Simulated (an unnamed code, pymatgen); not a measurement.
# Powder indexing, worked

A single-phase powder gives the lines below with neutrons of λ = 1.5402 Å. It contains Hf and Co. Its calculated density is 10.19 g/cm³.

Calculated pattern (pymatgen): kinematic powder neutron diffraction, constant wavelength, bound coherent scattering lengths of natural elements, Lorentz factor 1/(sin² θ cos θ), nuclear scattering alone, no thermal factor. Listed are lines of intensity 2 or more between 5° and 120°.

```tsv
2θ (°)	I
21.627	6.2
22.407	7.0
31.339	48.7
37.925	30.0
44.076	35.5
44.495	100.0
45.734	28.0
51.127	2.5
60.869	27.1
64.422	28.4
65.391	37.8
68.503	11.4
73.085	46.6
75.517	11.5
78.157	2.8
81.068	36.5
83.725	40.0
85.425	4.6
86.305	17.5
89.463	19.4
97.256	12.4
98.438	62.5
99.920	18.1
102.006	10.3
102.540	2.2
108.243	34.5
114.393	17.9
114.784	15.7
115.360	24.3
118.573	15.9
119.314	24.6
```

Find the lattice, the cell and the symmetry.

A cell with hexagonal axes accounts for every line: 1/d² = 4(h² + hk + k²)/(3a²) + l²/c². Least squares over the listed lines gives 4/(3a²) = 0.059349 and 1/c² = 0.063655 Å⁻².

```
2θ (°)  1/d² obs  hkl  1/d² calc
21.627   0.05935  100    0.05935
22.407   0.06365  001    0.06365
31.339   0.12300  101    0.12300
37.925   0.17805  110    0.17805
44.076   0.23740  200    0.23740
44.495   0.24171  111    0.24170
45.734   0.25462  002    0.25462
51.127   0.31397  102    0.31397
60.869   0.43267  112    0.43266
64.422   0.47910  211    0.47910
65.391   0.49201  202    0.49201
68.503   0.53414  300    0.53414
73.085   0.59779  301    0.59779
75.517   0.63224  103    0.63224
```

(The table shows the first 14 lines; the rest index alike.) Cell: a = 4.7398 Å, c = 3.9636 Å; volume 77.1 Å³.

In the true structure no condition holds for general hkl: the lattice is primitive. The space group sets no further condition on zones or rows. Absences alone leave P3, P-3, P312, P321, P3m1, P31m, P-31m, P-3m1, P6, P-6, P6/m, P622, P6mm, P-6m2, P-62m and P6/mmm; intensities must choose among them.

The cell's mass is ρV/1.6605 = 473 u, which 1 × HfCo5 (473.16 u each) matches.

The structure behind the pattern is HfCo5 in P6/mmm (no. 191):

```csv
site,atom,x,y,z
1a,Hf,0,0,0
3g,Co,0,1/2,1/2
2c,Co,2/3,1/3,0
```

The structure is made up (other elements in a known structure type) and was relaxed with DFT (PBE) in that symmetry; it need not be stable.

Run times and hardware (HfCo5), all on 4 threads of AMD EPYC 9R45 (Zen 5), shared host:

| program | run | level | atoms | k-mesh | cutoff | wall time |
| --- | --- | --- | --- | --- | --- | --- |
| pymatgen | neutron powder pattern | – | – | – | – | 0.92 s |
| unnamed code | cell relaxation | PBE, spin-polarised | 6 | 7×7×8 | 420 eV | 28 s |

[Logs are printed without paths, hosts, clocks, repeated set-up lines and the standing remarks that a program may print on its own settings, such as how far it seeks lower states.]

[A formula made up here can match a known compound.]
